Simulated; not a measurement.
# Scatterers in a linear Pt chain, part 2 of 4

Wanted: T(E), conductance and thermopower of the chain with each of a few defects.

DFT PBE, plane waves, PAW; relaxation of a chain's period (the session's first sound run).

So far. Step 2 (Relaxing the period): The cell's length comes to 2.352 Å with no moment.

## 3. Bands of the perfect wire

This step: DFT PBE, plane waves, PAW; channels and complex bands of a perfect chain.

At the relaxed period the Bloch states of the perfect chain are found at each energy: those that move forward count the open channels, and those that decay describe how a disturbance dies away inside the wire itself. An energy step of 0.035 eV is under the 0.039 eV that the program asks for its thermal average at 300 K.

The input, input.yaml:

```yaml
crystal:
  lattice:
    - [7.5, 0.0, 0.0]
    - [0.0, 7.5, 0.0]
    - [0.0, 0.0, 2.3515161833]
  atoms:
    - { symbol: Pt, position: [0.5, 0.5, 0.0] }
kpoints:
  mp_grid: { grid: [1, 1, 35] }
scf:
  occupations: { method: fermi_dirac, width: 0.05 }
hamiltonian:
  xc: pbe
output:
  transmission:
    e_range: [-2, 2]
    de: 0.035
    kmesh: [1, 1]
    reduced_basis: true
    leads: [[0, 0]]
```

On the command line:

```sh
$ dft run input.yaml --threads 4 --pin off --max-ram 8192MiB --backend cpu --events-out ev --progress --plain --runs-dir out
```

Numbers of over 12 decimals in the logs are rounded to 6 here.

Log:

```text
[...]
Crystal: 1 atoms, lattice volume = 132.273 Å³
Basis set: ecut = 420 eV, 2583 PW (Γ)
Bands: 13, of which v1, the nominal top of the filled ones, is band 9 counted from 1 (8 counted from 0)
Symmetry: 16 space group operations
[...]
k-points: 18 of 35
[...]
SCF iter   1: F=—  HF=-12520.418132 eV  |F-HF|=—  |Δ(HF+E_count)|=         —  Δρ=6.11e-3  dr2=2.49e-2  ethr=1.77e-3  ⟨swp⟩=5.9  Hψ=1342  notcnv=0
[...]
SCF iter   6: F=-12520.422382 eV  HF=-12520.422382 eV  |F-HF|=4.74e-9  |Δ(HF+E_count)|=   2.02e-7  Δρ=2.83e-6  dr2=1.14e-8  ethr=5.56e-10  ⟨swp⟩=3.6  Hψ=888  notcnv=0
SCF 1 converged in 6 iterations: F = -12520.422382 eV  dr2 = 1.14e-8
[...]
transmission: 3 of 18 steps passed
transmission: 6 of 18 steps passed
[...]
transmission: 18 of 18 steps passed
SCF converged after 6 iterations
Free energy (F): -12520.422382 eV
[...]
Internal energy: -12520.413463 eV  (E = F + TS)
E sigma→0 (E₀):  -12520.417922 eV
Entropy (-TS):   -0.008919 eV (-8.919 meV/atom)
Fermi energy:    -2.840839 eV
[...]
--- Band table (eV; the first three rows and the last of 18) ---
  k-point 0: bands = [... 5 lower, -4.5981, -4.4214, -4.4169, -1.9182, -1.9182, 0.7722, 0.7722, 2.7580]
  k-point 1: bands = [... 5 lower, -4.5822, -4.4132, -4.4087, -2.0100, -2.0100, 0.8471, 0.8471, 2.7793]
  k-point 2: bands = [... 5 lower, -4.5347, -4.3887, -4.3844, -2.2584, -2.2584, 1.0470, 1.0470, 2.8434]
  k-point 17: bands = [... 5 lower, -6.9698, -3.2877, -3.2868, -2.4869, 2.2821, 6.5240, 7.5659, 7.5659]
--- Transmission ---
  basis      : 497 plane waves across, 3 finite elements along
  points     : 1, standing for a mesh of 1 x 1
  filling    : by the input's occupations and mesh, since the crystals that have channels conduct as metals do. If one of these is a semiconductor, that mesh has misplaced its level
  energies   : 115 from -2.000000 to 1.990000 eV about the Fermi level, 0.035000 eV apart; the leads are filled to 0.000000 eV, and channels, transmission and decay are at -0.005000 eV
  crystal 0  : Pt1, at the sites [0, 0], period 2.3515 Å: whole cells are its period
    offset         : up to 0.0000 Å between an atom of the period and one for which it stands
    filled         : 24.9 meV under the level at which it is neutral
    channels       : 4.000000e0 a spin
    conductance    : 5.5098e14 S/m² at 300 K; may be off by some 0.0 % by where its bands' edges are placed, 0.0 % from the distance to neutral
```

Elapsed: 7.8 s, on 4 threads of Arm Neoverse V1, shared host; peak memory 0.41 GiB.

The column dr2 measures how far the density is from self-consistency, as an energy; F and HF (Harris–Foulkes) agree once it is small.

Numbers from this step:

```yaml
energy_at_zero_smearing: -12520.4179 eV
channels_at_the_energy_nearest_the_fermi_level_one_spin: 4
conductance_of_the_lead_as_this_run_defines_it: 4.000 G₀
band_gap: 0 eV
```

Table of open channels of the lead, one spin by energy, zero at the Fermi level:

| energy (eV) | open channels of the lead, one spin |
| --- | --- |
| -2.000 | 3 |
| -1.790 | 3 |
| -1.615 | 4 |
| -1.405 | 6 |
| -1.195 | 6 |
| -0.985 | 6 |
| -0.810 | 6 |
| -0.600 | 6 |
| -0.390 | 4 |
| -0.215 | 4 |
| -0.005 | 4 |
| 0.205 | 4 |
| 0.415 | 3 |
| 0.590 | 3 |
| 0.800 | 3 |
| 1.010 | 1 |
| 1.185 | 1 |
| 1.395 | 1 |
| 1.605 | 1 |
| 1.815 | 1 |

The slowest values at each energy, most degenerate partners merged, listed up to 1.5 1/Å. Table of Im kz of the slowest decaying states by energy, zero at the Fermi level:

| energy (eV) | decay 1 (Å⁻¹) | decay 2 (Å⁻¹) | decay 3 (Å⁻¹) | decay 4 (Å⁻¹) |
| --- | --- | --- | --- | --- |
| -2.000 | 0.297 | 0.522 | 0.526 | 1.42 |
| -1.790 | 0.109 | 0.377 | 0.381 | 1.40 |
| -1.615 | 0.155 | 0.166 | 1.39 | 1.40 |
| -1.405 | 1.37 | 1.38 | - | - |
| -1.195 | 1.35 | 1.35 | - | - |
| -0.985 | 1.33 | 1.33 | 1.48 | - |
| -0.810 | 1.31 | 1.32 | 1.47 | - |
| -0.600 | 1.29 | 1.29 | 1.45 | - |
| -0.390 | 0.173 | 0.174 | 1.27 | 1.27 |
| -0.215 | 0.347 | 0.347 | 1.25 | 1.25 |
| -0.005 | 0.465 | 0.465 | 1.23 | 1.23 |
| 0.205 | 0.549 | 0.549 | 1.21 | 1.21 |
| 0.415 | 0.0992 | 0.614 | 0.614 | 1.18 |
| 0.590 | 0.204 | 0.659 | 0.659 | 1.16 |
| 0.800 | 0.279 | 0.705 | 0.705 | 1.14 |
| 1.010 | 0.0724 | 0.335 | 0.745 | 0.745 |
| 1.185 | 0.122 | 0.373 | 0.773 | 0.773 |
| 1.395 | 0.157 | 0.412 | 0.804 | 0.804 |
| 1.605 | 0.180 | 0.445 | 0.831 | 0.831 |
| 1.815 | 0.196 | 0.473 | 0.856 | 0.856 |

By hand: the program gives 5.5098 × 10^14 S/m² over the cell's cross-section of 56.25 Å² = 5.625 × 10^-19 m², so one cell conducts 3.099 × 10^-4 S. Divided by G0 = 2e²/h = 7.748 × 10^-5 S this is 4.00 G0, a resistance of 3.23 kΩ.

At the computed energy nearest the Fermi level there are 4 channels a spin, and the thermal average gives 4.00 G₀.

## 4. Relaxation of the scattering region

This step: DFT PBE, plane waves, PAW; relaxation of a junction in a chain, ends held.

System of this step: linear Pt chain, one Pt replaced by W. The cell holds 13 atoms: 12 Pt and 1 W. Cell: a = 7.500 Å, b = 7.500 Å, c = 31.038 Å, α = 90.0°, β = 90.0°, γ = 90.0°. Regions: held atoms, 7 atoms (7 Pt); free atoms, 6 atoms (5 Pt and 1 W). Vacuum lies along a and b. The structure's axis is c.

6 atoms at the defect are free to relax, while 7 stay where the perfect chain has them, so that the ends still repeat as a lead.

The input, input.yaml:

```yaml
crystal:
  lattice:
    - [7.5, 0.0, 0.0]
    - [0.0, 7.5, 0.0]
    - [0.0, 0.0, 31.0377103835]
  atoms:
    - { symbol: Pt, position: [0.5, 0.5, 0.0] }
    - { symbol: Pt, position: [0.5, 0.5, 0.075763198] }
    - { symbol: Pt, position: [0.5, 0.5, 0.151526395] }
    - { symbol: Pt, position: [0.5, 0.5, 0.227289593] }
    - { symbol: Pt, position: [0.5, 0.5, 0.30305279] }
    - { symbol: Pt, position: [0.5, 0.5, 0.378815988] }
    - { symbol: W, position: [0.5, 0.5, 0.462118401], spin: 2.0 }
    - { symbol: Pt, position: [0.5, 0.5, 0.545420815] }
    - { symbol: Pt, position: [0.5, 0.5, 0.621184012] }
    - { symbol: Pt, position: [0.5, 0.5, 0.69694721] }
    - { symbol: Pt, position: [0.5, 0.5, 0.772710407] }
    - { symbol: Pt, position: [0.5, 0.5, 0.848473605] }
    - { symbol: Pt, position: [0.5, 0.5, 0.924236802] }
magnetization:
  spin_polarized: true
kpoints:
  mp_grid: { grid: [1, 1, 2] }
scf:
  occupations: { method: fermi_dirac, width: 0.05 }
hamiltonian:
  xc: pbe
relax:
  constraints: [{ sites: [0, 1, 2, 3, 10, 11, 12] }]
  f_tol: 0.03
  max_steps: 40
```

Log:

```text
Warning: crystal.symmetry: narrowed to the stabiliser of the relax constraints — unitary ops 16 → 8; lowered at sites 3, 9 (the operations that carried what is held of a site onto what its image site leaves free; the constrained walk keeps no symmetry that its constraints do not admit)
[...]
Crystal: 13 atoms, lattice volume = 1745.871 Å³
Basis set: ecut = 420 eV, 34151 PW (Γ), exchange–correlation on 108×108×432 points (8 copies of the dense FFT grid, shifted against one another)
Bands: 140, of which v1, the nominal top of the filled ones, is band 115 counted from 1 (114 counted from 0)
Symmetry: 8 space group operations
k-points: 2
[...]
Starting moments: Σ|m| = 2 μB on 1 of 13 sites
[...]
SCF iter   1: F=—  HF=-160627.480228 eV  |F-HF|=—  |Δ(HF+E_count)|=         —  Δρ=1.61e-2 (↑1.61e-2 ↓1.59e-2)  dr2=1.35e1  dr2_m=1.17e-1  M=1.843 μB ∫|m|=2.791 μB  β_m=0.30  ethr=3.10e-3  ⟨swp⟩=6.2  Hψ=1946  notcnv=0  defer=12
[...]
SCF iter  12: F=-160624.480156 eV  HF=-160624.480163 eV  |F-HF|=6.89e-6  |Δ(HF+E_count)|=   5.10e-6  Δρ=1.01e-5 (↑1.01e-5 ↓8.74e-6)  dr2=8.04e-6  dr2_m=1.10e-6  M=2.943 μB ∫|m|=5.597 μB  ethr=9.78e-9  ⟨swp⟩=2.0  Hψ=1750  notcnv=0
SCF 1 converged in 12 iterations: F = -160624.480156 eV  dr2 = 8.04e-6
[...]
relax step   1: F+E_penalty+E_count = -160624.48015595 eV  Δ(F+E_penalty+E_count) = +0.000e0 eV  max|allowed force component| = 3.250e0 eV/Å  Δτ_max = 0.0000 Å  (12 SCF iters, dr2 threshold 2.25e-5 eV, accepted)
[...]
Starting moments: Σ|m| = 2 μB on 1 of 13 sites; this step starts from the density that it was given
[...]
SCF iter   9: F=-160625.383916 eV  HF=-160625.383917 eV  |F-HF|=1.67e-6  |Δ(HF+E_count)|=   3.07e-6  Δρ=8.60e-6 (↑8.60e-6 ↓7.49e-6)  dr2=2.44e-6  dr2_m=7.69e-7  M=2.592 μB ∫|m|=4.019 μB  ethr=5.55e-9  ⟨swp⟩=1.0  Hψ=1391  notcnv=0
SCF 2 converged in 9 iterations: F = -160625.383916 eV  dr2 = 2.44e-6
relax step   2: F+E_penalty+E_count = -160625.38391567 eV  Δ(F+E_penalty+E_count) = -9.038e-1 eV  max|allowed force component| = 1.536e0 eV/Å  Δτ_max = 0.1947 Å  (9 SCF iters, dr2 threshold 1.00e-4 eV, accepted)
[...]
SCF iter  11: F=-160625.436089 eV  HF=-160625.436098 eV  |F-HF|=9.45e-6  |Δ(HF+E_count)|=   4.14e-6  Δρ=1.22e-5 (↑1.22e-5 ↓1.00e-5)  dr2=1.08e-5  dr2_m=1.39e-6  M=2.308 μB ∫|m|=3.129 μB  ethr=6.62e-9  ⟨swp⟩=1.2  Hψ=1502  notcnv=0
SCF 3 converged in 11 iterations: F = -160625.436089 eV  dr2 = 1.08e-5
relax step   3: F+E_penalty+E_count = -160625.43608877 eV  Δ(F+E_penalty+E_count) = -5.217e-2 eV  max|allowed force component| = 1.499e0 eV/Å  Δτ_max = 0.1789 Å  (11 SCF iters, dr2 threshold 1.00e-4 eV, accepted)
[...]
relax step   4: F+E_penalty+E_count = -160625.53481750 eV  Δ(F+E_penalty+E_count) = -9.873e-2 eV  max|allowed force component| = 1.955e-1 eV/Å  Δτ_max = 0.0919 Å  (7 SCF iters, dr2 threshold 1.00e-4 eV, accepted)
[...]
relax step   5: F+E_penalty+E_count = -160625.53779960 eV  Δ(F+E_penalty+E_count) = -2.982e-3 eV  max|allowed force component| = 1.468e-1 eV/Å  Δτ_max = 0.0431 Å  (9 SCF iters, dr2 threshold 2.39e-6 eV, accepted)
[...]
relax step   6: F+E_penalty+E_count = -160625.53919474 eV  Δ(F+E_penalty+E_count) = -1.395e-3 eV  max|allowed force component| = 2.266e-3 eV/Å  Δτ_max = 0.0155 Å  (8 SCF iters, dr2 threshold 1.35e-6 eV, accepted)
[...]
SCF iter   5: F=-160625.539195 eV  HF=-160625.539195 eV  |F-HF|=3.96e-9  |Δ(HF+E_count)|=   3.73e-9  Δρ=4.47e-7 (↑4.47e-7 ↓4.27e-7)  dr2=5.59e-9  dr2_m=2.73e-9  M=2.397 μB ∫|m|=3.400 μB  ethr=1.97e-12  ⟨swp⟩=1.0  Hψ=1386  notcnv=0
SCF 7 converged in 5 iterations: F = -160625.539195 eV  dr2 = 5.59e-9
relax step   7: F+E_penalty+E_count = -160625.53919488 eV  Δ(F+E_penalty+E_count) = -1.394e-7 eV  max|allowed force component| = 2.393e-3 eV/Å  Δτ_max = 0.0000 Å  (5 SCF iters, accepted)
SCF converged after 5 iterations
Magnetization: 2.3972 μB (116.1986 up, 113.8014 down)
Absolute magnetization: 3.4045 μB (∫|ρ↑−ρ↓|, with the PAW one-centre terms)
[...]
Per-site moments (μB) at R_I (Å): [(-0.046725, 0.970000), (-0.000679637, 0.970000), (0.057183, 0.970000), (0.081872, 0.970000), (0.00131302, 0.993369), (-0.094522, 0.947521), (1.287708, 0.947447), (-0.094709, 0.947447), (0.00504679, 0.993530), (0.086309, 0.973004), (0.057816, 0.970000), (-0.00258067, 0.970000), (-0.048043, 0.970000)]
Free energy (F): -160625.539195 eV
[...]
Internal energy: -160625.367761 eV  (E = F + TS)
E sigma→0 (E₀):  -160625.453478 eV
Entropy (-TS):   -0.171434 eV (-13.187 meV/atom)
Fermi energy:    -2.643122 eV
[...]
--- Forces (eV/Å), atoms counted from 1 ---
  atom   1  Pt    -0.00000000     0.00000000     0.25326885
  atom   2  Pt     0.00000000     0.00000000     0.45548583
  atom   3  Pt     0.00000000     0.00000000     0.09982803
  atom   4  Pt    -0.00000000     0.00000000     0.10309687
  atom   5  Pt    -0.00000000     0.00000000    -0.00193754
  atom   6  Pt     0.00000000     0.00000000     0.00239304
  atom   7  W      0.00000000     0.00000000    -0.00047778
  atom   8  Pt     0.00000000     0.00000000     0.00148785
  atom   9  Pt     0.00000000     0.00000000     0.00220523
  atom  10  Pt     0.00000000     0.00000000     0.00000265
  atom  11  Pt     0.00000000     0.00000000    -0.20596121
  atom  12  Pt     0.00000000     0.00000000    -0.45070885
  atom  13  Pt     0.00000000     0.00000000    -0.25866659
  max |Σ_I F_I| component: 1.64e-5 eV/Å
--- Relaxed structure (7 steps of the walk, 7 accepted, 0 SCFs on fresh bases) ---
  F+E_penalty+E_count = -160625.53919488 eV   max|allowed force component| = 2.393e-3 eV/Å
  atoms:
    - { symbol: Pt, position: [0.5, 0.5, 2.307692242426312e-10] }
    - { symbol: Pt, position: [0.5, 0.5, 0.075763] }
    - { symbol: Pt, position: [0.5, 0.5, 0.151526] }
    - { symbol: Pt, position: [0.5, 0.5, 0.227290] }
    - { symbol: Pt, position: [0.5, 0.5, 0.304878] }
    - { symbol: Pt, position: [0.5, 0.5, 0.387992] }
    - { symbol: W, position: [0.5, 0.5, 0.462000] }
    - { symbol: Pt, position: [0.5, 0.5, 0.536001] }
    - { symbol: Pt, position: [0.5, 0.5, 0.619112] }
    - { symbol: Pt, position: [0.5, 0.5, 0.696713] }
    - { symbol: Pt, position: [0.5, 0.5, 0.772710] }
    - { symbol: Pt, position: [0.5, 0.5, 0.848474] }
    - { symbol: Pt, position: [0.5, 0.5, 0.924237] }
```

Run time: 2.5 min. Hardware: 4 threads; peak memory 3.7 GiB; 9.7 min of CPU time.

Step by step:

| step | energy less that of the first step (eV) | largest force component (eV/Å) |
| --- | --- | --- |
| 1 | 0.0000 | 3.2499 |
| 2 | -0.9038 | 1.5359 |
| 3 | -0.9559 | 1.4986 |
| 4 | -1.0547 | 0.1955 |
| 5 | -1.0576 | 0.1468 |
| 6 | -1.0590 | 0.0023 |
| 7 | -1.0590 | 0.0024 |

The atoms that moved most (Å):

| atom | dx | dy | dz | length |
| --- | --- | --- | --- | --- |
| Pt8 | 0.000 | 0.000 | -0.292 | 0.292 |
| Pt6 | 0.000 | 0.000 | 0.285 | 0.285 |
| Pt9 | 0.000 | 0.000 | -0.064 | 0.064 |
| Pt5 | 0.000 | 0.000 | 0.057 | 0.057 |
| Pt10 | 0.000 | 0.000 | -0.007 | 0.007 |

Final coordinates:

```cif
data_structure
_symmetry_space_group_name_H-M 'P 1'
_symmetry_Int_Tables_number 1
_cell_length_a 7.5000
_cell_length_b 7.5000
_cell_length_c 31.0377
_cell_angle_alpha 90.000
_cell_angle_beta 90.000
_cell_angle_gamma 90.000
_cell_volume 1745.87
loop_
_atom_site_label
_atom_site_type_symbol
_atom_site_fract_x
_atom_site_fract_y
_atom_site_fract_z
_atom_site_occupancy
Pt1 Pt 0.50000 0.50000 0.00000 1
Pt2 Pt 0.50000 0.50000 0.07576 1
Pt3 Pt 0.50000 0.50000 0.15153 1
Pt4 Pt 0.50000 0.50000 0.22729 1
Pt5 Pt 0.50000 0.50000 0.30488 1
Pt6 Pt 0.50000 0.50000 0.38799 1
W7 W 0.50000 0.50000 0.46200 1
Pt8 Pt 0.50000 0.50000 0.53600 1
Pt9 Pt 0.50000 0.50000 0.61911 1
Pt10 Pt 0.50000 0.50000 0.69671 1
Pt11 Pt 0.50000 0.50000 0.77271 1
Pt12 Pt 0.50000 0.50000 0.84847 1
Pt13 Pt 0.50000 0.50000 0.92424 1
```

This step gave:

```yaml
energy_at_zero_smearing: -160625.4535 eV
total_moment: 2.397 μB
absolute_moment: 3.404 μB
```

Site moment by atom:

| atom | site moment (μB) |
| --- | --- |
| Pt1 | -0.05 |
| Pt2 | 0.00 |
| Pt3 | 0.06 |
| Pt4 | 0.08 |
| Pt5 | 0.00 |
| Pt6 | -0.09 |
| W7 | 1.29 |
| Pt8 | -0.09 |
| Pt9 | 0.01 |
| Pt10 | 0.09 |
| Pt11 | 0.06 |
| Pt12 | 0.00 |
| Pt13 | -0.05 |

The largest force component on a free atom ends at 0.002 eV/Å, under the limit of 0.03. W ends nearest to Pt at 2.30 Å and Pt at 2.30 Å; its sphere holds +1.29 μB.

(Part 2 of 4 ends here.)

[Logs are printed without paths, hosts, clocks, repeated set-up lines and the standing remarks that a program may print on its own settings, such as how far it seeks lower states.]

[Hosts, paths, dates, database ids (printed as entryN), source tags and the programs' standing remarks are cut or masked in the printed files.]
